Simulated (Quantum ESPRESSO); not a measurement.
# Band extrema and thermoelectric coefficients of Cu3TeF (invented, antiperovskite type), part 3 of 7

Aim: where do the bands of Cu3TeF (invented, antiperovskite type) have their extrema, how heavy are electrons and holes, and what Seebeck coefficient follows?

Quantum ESPRESSO 7.5; DFT PBEsol, scalar-relativistic, plane waves, GBRV ultrasoft pseudopotentials.

So far, gap on the ground-state mesh (eV): step 3 (relaxing the structure) 1.90. The relaxed cell has a = 4.801 Å (conventional setting).

## (4) Ground state

The self-consistent density of the unstrained cell, on which its band runs build.

The input, scf.in:

```
 &control
    calculation='scf',
    prefix='x',
    outdir='./tmp',
    pseudo_dir='./pseudo',
    tprnfor=.true.,
    tstress=.true.,
 /
 &system
    ibrav=0,
    nat=5,
    ntyp=3,
    ecutwfc=45.0,
    ecutrho=270.0,
    occupations='smearing',
    smearing='mv',
    degauss=0.02,
 /
 &electrons
    conv_thr=1.0d-12,
    mixing_beta=0.7,
    electron_maxstep=100,
 /
ATOMIC_SPECIES
 F      18.9984  F.upf
 Te    127.6000  Te.upf
 Cu     63.5460  Cu.upf
CELL_PARAMETERS angstrom
     4.801431268    0.000000000    0.000000000
     0.000000000    4.801431268    0.000000000
     0.000000000    0.000000000    4.801431268
ATOMIC_POSITIONS crystal
 F      0.000000000   0.000000000   0.000000000
 Te     0.500000000   0.500000000   0.500000000
 Cu     0.500000000   0.500000000   0.000000000
 Cu     0.500000000   0.000000000   0.500000000
 Cu     0.000000000   0.500000000   0.500000000
K_POINTS automatic
 6 6 6 0 0 0
```

On the command line:

```sh
$ OMP_NUM_THREADS=1 mpirun -n 4 pw.x -nk 4 -in scf.in > scf.out
```

Log:

```text
[banner, memory and clock lines left out]
Program PWSCF v.7.5

     Message from routine setup:
     using ibrav=0 with symmetry is DISCOURAGED, use correct ibrav instead

     G-vector sticks info

     bravais-lattice index     =            0
     lattice parameter (alat)  =       9.0734  a.u.
     unit-cell volume          =     746.9796 (a.u.)^3
     number of atoms/cell      =            5
     number of atomic types    =            3
     number of electrons       =        70.00
     number of Kohn-Sham states=           42
     kinetic-energy cutoff     =      45.0000  Ry
     charge density cutoff     =     270.0000  Ry
     scf convergence threshold =      1.0E-12
     mixing beta               =       0.7000
     number of iterations used =            8  plain     mixing
     Exchange-correlation= SLA  PW   PSX  PSC
                           (   1   4  10   8   0   0   0)

     celldm(1)=   9.073390  celldm(2)=   0.000000  celldm(3)=   0.000000
     celldm(4)=   0.000000  celldm(5)=   0.000000  celldm(6)=   0.000000

     crystal axes: (cart. coord. in units of alat)
               a(1) = (   1.000000   0.000000   0.000000 )
               a(2) = (   0.000000   1.000000   0.000000 )
               a(3) = (   0.000000   0.000000   1.000000 )

     reciprocal axes: (cart. coord. in units 2 pi/alat)
               b(1) = (  1.000000  0.000000  0.000000 )
               b(2) = (  0.000000  1.000000  0.000000 )
               b(3) = (  0.000000  0.000000  1.000000 )

     PseudoPot. # 1 for F  read from file:
     ./pseudo/F.upf
     Pseudo is Ultrasoft, Zval =  7.0
     Using radial grid of  799 points,  4 beta functions with:
                l(1) =   0
                l(2) =   0
                l(3) =   1
                l(4) =   1
     Q(r) pseudized with  8 coefficients,  rinner =    0.950   0.950   0.950

     PseudoPot. # 2 for Te read from file:
     ./pseudo/Te.upf
     Pseudo is Ultrasoft + core correction, Zval =  6.0
     Using radial grid of  891 points,  5 beta functions with:
                l(1) =   0
                l(2) =   0
                l(3) =   1
                l(4) =   1
                l(5) =   2
     Q(r) pseudized with  6 coefficients,  rinner =    1.800   1.800   1.800
                                                       1.800   1.800

     PseudoPot. # 3 for Cu read from file:
     ./pseudo/Cu.upf
     Pseudo is Ultrasoft + core correction, Zval = 19.0
     Using radial grid of  867 points,  6 beta functions with:
                l(1) =   0
                l(2) =   0
                l(3) =   1
                l(4) =   1
                l(5) =   2
                l(6) =   2
     Q(r) pseudized with  8 coefficients,  rinner =    1.150   1.150   1.150
                                                       1.150   1.150

     atomic species   valence    mass     pseudopotential
     F                 7.00    18.99840     F ( 1.00)
     Te                6.00   127.60000     Te( 1.00)
     Cu               19.00    63.54600     Cu( 1.00)

     48 Sym. Ops., with inversion, found

   Cartesian axes

     site n.     atom                  positions (alat units)
         1        F      tau(   1) = (   0.0000000   0.0000000   0.0000000  )
         2        Te     tau(   2) = (   0.5000000   0.5000000   0.5000000  )
         3        Cu     tau(   3) = (   0.5000000   0.5000000   0.0000000  )
         4        Cu     tau(   4) = (   0.5000000   0.0000000   0.5000000  )
         5        Cu     tau(   5) = (   0.0000000   0.5000000   0.5000000  )

     number of k points=    20  Marzari-Vanderbilt smearing, width (Ry)=  0.0200
                       cart. coord. in units 2pi/alat
        k(    1) = (   0.0000000   0.0000000   0.0000000), wk =   0.0092593
        k(    2) = (   0.0000000   0.0000000   0.1666667), wk =   0.0555556
        k(    3) = (   0.0000000   0.0000000   0.3333333), wk =   0.0555556
        k(    4) = (   0.0000000   0.0000000  -0.5000000), wk =   0.0277778
        k(    5) = (   0.0000000   0.1666667   0.1666667), wk =   0.1111111
        k(    6) = (   0.0000000   0.1666667   0.3333333), wk =   0.2222222
        k(    7) = (   0.0000000   0.1666667  -0.5000000), wk =   0.1111111
        k(    8) = (   0.0000000   0.3333333   0.3333333), wk =   0.1111111
        k(    9) = (   0.0000000   0.3333333  -0.5000000), wk =   0.1111111
        k(   10) = (   0.0000000  -0.5000000  -0.5000000), wk =   0.0277778
        k(   11) = (   0.1666667   0.1666667   0.1666667), wk =   0.0740741
        k(   12) = (   0.1666667   0.1666667   0.3333333), wk =   0.2222222
        k(   13) = (   0.1666667   0.1666667  -0.5000000), wk =   0.1111111
        k(   14) = (   0.1666667   0.3333333   0.3333333), wk =   0.2222222
        k(   15) = (   0.1666667   0.3333333  -0.5000000), wk =   0.2222222
        k(   16) = (   0.1666667  -0.5000000  -0.5000000), wk =   0.0555556
        k(   17) = (   0.3333333   0.3333333   0.3333333), wk =   0.0740741
        k(   18) = (   0.3333333   0.3333333  -0.5000000), wk =   0.1111111
        k(   19) = (   0.3333333  -0.5000000  -0.5000000), wk =   0.0555556
        k(   20) = (  -0.5000000  -0.5000000  -0.5000000), wk =   0.0092593

     Dense  grid:    56019 G-vectors     FFT dimensions: (  48,  48,  48)

     Smooth grid:    30551 G-vectors     FFT dimensions: (  40,  40,  40)

     Initial potential from superposition of free atoms

     starting charge      66.9998, renormalised to      70.0000
     Starting wfcs are   47 randomized atomic wfcs

     per-process dynamical memory:    54.7 Mb

     Self-consistent Calculation

     iteration #  1     ecut=    45.00 Ry     beta= 0.70
     Davidson diagonalization with overlap
     ethr =  1.00E-02,  avg # of iterations =  3.6

     total energy              =   -1276.72366462 Ry
     estimated scf accuracy    <      11.51563003 Ry

     iteration #  2     ecut=    45.00 Ry     beta= 0.70
     Davidson diagonalization with overlap
     ethr =  1.00E-02,  avg # of iterations =  3.4

     total energy              =   -1278.49533455 Ry
     estimated scf accuracy    <      54.91807301 Ry

     iteration #  3     ecut=    45.00 Ry     beta= 0.70
     Davidson diagonalization with overlap
     ethr =  1.00E-02,  avg # of iterations =  2.0

     total energy              =   -1284.89028392 Ry
     estimated scf accuracy    <       9.99394324 Ry

     iteration #  4     ecut=    45.00 Ry     beta= 0.70
     Davidson diagonalization with overlap
     ethr =  1.00E-02,  avg # of iterations =  2.0

     total energy              =   -1285.41183104 Ry
[...]
ethr =  3.70E-11,  avg # of iterations =  5.0

     total energy              =   -1285.19631186 Ry
     estimated scf accuracy    <          7.2E-09 Ry

     iteration # 25     ecut=    45.00 Ry     beta= 0.70
     Davidson diagonalization with overlap
     ethr =  1.03E-11,  avg # of iterations =  2.0

     total energy              =   -1285.19631186 Ry
     estimated scf accuracy    <          1.3E-10 Ry

     iteration # 26     ecut=    45.00 Ry     beta= 0.70
     Davidson diagonalization with overlap
     ethr =  1.90E-13,  avg # of iterations =  4.9

     total energy              =   -1285.19631186 Ry
     estimated scf accuracy    <          3.9E-10 Ry

     iteration # 27     ecut=    45.00 Ry     beta= 0.70
     Davidson diagonalization with overlap
     ethr =  1.90E-13,  avg # of iterations =  3.9

     total energy              =   -1285.19631186 Ry
     estimated scf accuracy    <          1.0E-11 Ry

     iteration # 28     ecut=    45.00 Ry     beta= 0.70
     Davidson diagonalization with overlap
     ethr =  1.00E-13,  avg # of iterations =  1.0

     End of self-consistent calculation

          k = 0.0000 0.0000 0.0000 (  3791 PWs)   bands (ev):

  -106.1259-106.1257-106.1257 -63.9124 -63.9124 -63.9124 -63.6165 -63.6165
   -63.6165 -63.6163 -63.6163 -63.6163 -14.0898  -7.8319   1.4886   1.4886
     1.4886   2.5789   2.5789   2.5789   2.7841   2.7841   2.8285   3.2214
     3.2214   3.4429   3.4429   3.4429   3.5513   3.5513   3.5513   3.7335
     4.2103   4.2103   4.2103   6.5698   6.5698   6.8245  12.4965  12.4965
    12.4966  12.8488

          k = 0.0000 0.0000 0.1667 (  3819 PWs)   bands (ev):

  -106.1259-106.1257-106.1257 -63.9125 -63.9125 -63.9123 -63.6165 -63.6165
   -63.6165 -63.6163 -63.6163 -63.6163 -14.0891  -7.7725   0.6932   1.3917
     1.3917   2.5854   2.6841   2.6841   2.7888   2.8361   3.1290   3.2452
     3.2595   3.4428   3.4941   3.4941   3.5449   3.5449   3.5454   3.7118
     4.2204   4.2375   4.2375   6.6167   6.7401   7.5861  11.6382  11.6382
    12.1228  12.1407

          k = 0.0000 0.0000 0.3333 (  3824 PWs)   bands (ev):

  -106.1258-106.1257-106.1257 -63.9125 -63.9125 -63.9121 -63.6165 -63.6165
   -63.6165 -63.6164 -63.6164 -63.6163 -14.0878  -7.6461  -0.2764   1.2410
     1.2410   2.5987   2.7970   2.8204   2.8222   2.8222   3.2275   3.3546
     3.3841   3.4430   3.4743   3.4743   3.5334   3.6516   3.7124   3.7124
     4.2348   4.2744   4.2744   6.7251   6.8889   9.6174  10.5889  10.5889
    11.1890  11.6515

          k = 0.0000 0.0000-0.5000 (  3804 PWs)   bands (ev):

  -106.1258-106.1258-106.1257 -63.9125 -63.9125 -63.9120 -63.6165 -63.6164
   -63.6164 -63.6164 -63.6164 -63.6163 -14.0871  -7.5785  -0.6566   1.1785
     1.1785   2.6056   2.7996   2.8008   2.8664   2.8664   3.3101   3.3668
     3.4258   3.4430   3.4562   3.4562   3.5274   3.5985   3.8379   3.8379
     4.2397   4.2781   4.2781   6.7887   6.9635  10.1940  10.1940  10.6531
    10.8049  12.5812

          k = 0.0000 0.1667 0.1667 (  3820 PWs)   bands (ev):

  -106.1259-106.1257-106.1257 -63.9127 -63.9125 -63.9120 -63.6166 -63.6165
[...]
11.6554  12.0272

          k = 0.0000 0.1667 0.3333 (  3817 PWs)   bands (ev):

  -106.1258-106.1257-106.1257 -63.9128 -63.9125 -63.9117 -63.6167 -63.6164
[...]
11.4821  11.6063

          k = 0.0000 0.1667-0.5000 (  3808 PWs)   bands (ev):

  -106.1258-106.1258-106.1257 -63.9128 -63.9125 -63.9115 -63.6168 -63.6164
[...]
11.5941  12.2626

          k = 0.0000 0.3333 0.3333 (  3790 PWs)   bands (ev):

  -106.1258-106.1257-106.1257 -63.9131 -63.9124 -63.9111 -63.6169 -63.6164
[...]
10.5698  11.5897

          k = 0.0000 0.3333-0.5000 (  3800 PWs)   bands (ev):

  -106.1258-106.1258-106.1257 -63.9132 -63.9124 -63.9109 -63.6170 -63.6164
[...]
11.2137  11.8207

          k = 0.0000-0.5000-0.5000 (  3836 PWs)   bands (ev):

  -106.1258-106.1258-106.1258 -63.9133 -63.9125 -63.9107 -63.6171 -63.6164
[...]
11.4033  12.4064

          k = 0.1667 0.1667 0.1667 (  3809 PWs)   bands (ev):

  -106.1258-106.1257-106.1257 -63.9130 -63.9120 -63.9120 -63.6166 -63.6166
[...]
10.3266  13.1668

          k = 0.1667 0.1667 0.3333 (  3819 PWs)   bands (ev):

  -106.1258-106.1257-106.1257 -63.9132 -63.9120 -63.9115 -63.6168 -63.6167
[...]
10.3710  13.0568

          k = 0.1667 0.1667-0.5000 (  3810 PWs)   bands (ev):

  -106.1258-106.1258-106.1257 -63.9133 -63.9120 -63.9113 -63.6168 -63.6167
[...]
12.0206  12.7847

          k = 0.1667 0.3333 0.3333 (  3796 PWs)   bands (ev):

  -106.1258-106.1257-106.1257 -63.9136 -63.9118 -63.9111 -63.6169 -63.6167
[...]
10.3473  13.1753

          k = 0.1667 0.3333-0.5000 (  3810 PWs)   bands (ev):

  -106.1258-106.1258-106.1257 -63.9137 -63.9118 -63.9109 -63.6170 -63.6167
[...]
12.3227  13.1829

          k = 0.1667-0.5000-0.5000 (  3780 PWs)   bands (ev):

  -106.1258-106.1258-106.1257 -63.9138 -63.9118 -63.9107 -63.6171 -63.6167
[...]
12.4444  12.4444

          k = 0.3333 0.3333 0.3333 (  3782 PWs)   bands (ev):

  -106.1258-106.1257-106.1257 -63.9141 -63.9111 -63.9111 -63.6170 -63.6169
[...]
10.6076  14.9258

          k = 0.3333 0.3333-0.5000 (  3818 PWs)   bands (ev):

  -106.1258-106.1258-106.1258 -63.9142 -63.9111 -63.9109 -63.6170 -63.6170
[...]
12.7949  13.2223

          k = 0.3333-0.5000-0.5000 (  3800 PWs)   bands (ev):

  -106.1258-106.1258-106.1258 -63.9144 -63.9110 -63.9107 -63.6171 -63.6170
   -63.6170 -63.6158 -63.6158 -63.6157 -14.0838  -7.0881  -0.7320  -0.7320
    -0.3817   2.9942   2.9942   3.0375   3.0756   3.0756   3.1211   3.2691
     3.4867   3.4867   3.5471   3.5979   3.6266   3.7556   3.7556   3.9518
     4.3690   4.4996   4.4996   7.3144   7.9189   7.9189  10.0206  12.4573
    12.9364  12.9364

          k =-0.5000-0.5000-0.5000 (  3840 PWs)   bands (ev):

  -106.1258-106.1258-106.1258 -63.9146 -63.9107 -63.9107 -63.6171 -63.6171
   -63.6171 -63.6157 -63.6157 -63.6157 -14.0834  -7.0088  -0.7352  -0.7352
    -0.7352   3.0139   3.0139   3.0139   3.1002   3.1002   3.1002   3.2812
     3.6215   3.6215   3.6215   3.6252   3.6252   3.7758   3.7758   3.7758
     4.3850   4.3850   4.3850   7.5226   7.5226   7.5226  12.4748  12.4748
    13.0726  13.0726

     the Fermi energy is     5.8302 ev

!    total energy              =   -1285.19631186 Ry
     estimated scf accuracy    <          3.3E-13 Ry
     smearing contrib. (-TS)   =       0.00000001 Ry
     internal energy E=F+TS    =   -1285.19631187 Ry

     The total energy is F=E-TS. E is the sum of the following terms:
     one-electron contribution =   -1195.06955579 Ry
     hartree contribution      =     618.82195187 Ry
     xc contribution           =    -138.76076991 Ry
     ewald contribution        =    -570.18793803 Ry

     convergence has been achieved in  28 iterations

     Forces acting on atoms (cartesian axes, Ry/au):

     atom    1 type  1   force =     0.00000000    0.00000000    0.00000000
     atom    2 type  2   force =     0.00000000    0.00000000    0.00000000
     atom    3 type  3   force =     0.00000000    0.00000000    0.00000000
     atom    4 type  3   force =     0.00000000    0.00000000    0.00000000
     atom    5 type  3   force =     0.00000000    0.00000000    0.00000000

     Total force =     0.000000     Total SCF correction =     0.000000

     Computing stress (Cartesian axis) and pressure

          total   stress  (Ry/bohr**3)                   (kbar)     P=       -1.87
  -0.00001270   0.00000000   0.00000000           -1.87        0.00        0.00
   0.00000000  -0.00001270   0.00000000            0.00       -1.87        0.00
   0.00000000   0.00000000  -0.00001270            0.00        0.00       -1.87

     XML data file, charge density, pseudopotentials, collected wavefunctions
```

The job ended after 42 s (4 MPI ranks of Arm Neoverse V1, shared host; peak memory 0.15 GiB).

This step gave:

```
pressure : -0.1870 GPa
```

At this level the gap is 1.90 eV on the k-mesh of the self-consistent run, which can miss the band edges.

(Continued in part 4 of 7.)

[Launcher and loader lines and one remark on files are left out of these logs.]

[Logs are printed without paths, hosts, clocks, repeated set-up lines and the standing remarks that a program may print on its own settings, such as how far it seeks lower states.]

[Hosts, paths, dates, database ids (printed as entryN), source tags and the programs' standing remarks are cut or masked in the printed files.]
